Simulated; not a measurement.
# Calculated records

```
! title: A hypothetical structure for MoH2
! method: DFT, r2SCAN, plane-wave PAW, files of the set soft_1, scalar-relativistic, no spin, cell and ions relaxed at zero pressure; PAW set soft_1
! program: unnamed code
! settings: cutoff 500 eV, 10×10×10 k-mesh, Fermi-Dirac occupations, smearing width 0.05 eV, PAW set soft 1
! cost: 1 run, 2.3 s in all on 4 threads of Arm Neoverse V2, shared host (the runs of this entry)
! notes: The runs have no spin, and magnetism wasn’t tested.
! space group, relaxed: Fm-3m
! conventional cell: a = 4.396, b = 4.396, c = 4.396 Å; α = 90.0°, β = 90.0°, γ = 90.0°
! volume per atom: 7.08 Å³ (guess 7.49)
CELL_PARAMETERS angstrom
0.00000 2.19811 2.19811
2.19811 0.00000 2.19811
2.19811 2.19811 0.00000
ATOMIC_POSITIONS crystal
Mo 0.00000 0.00000 0.00000
H 0.75000 0.75000 0.75000
H 0.25000 0.25000 0.25000
```

[Logs are printed without paths, hosts, clocks, repeated set-up lines and the standing remarks that a program may print on its own settings, such as how far it seeks lower states.]

[Hosts, paths, dates, database ids (printed as entryN), source tags and the programs' standing remarks are cut or masked in the printed files.]
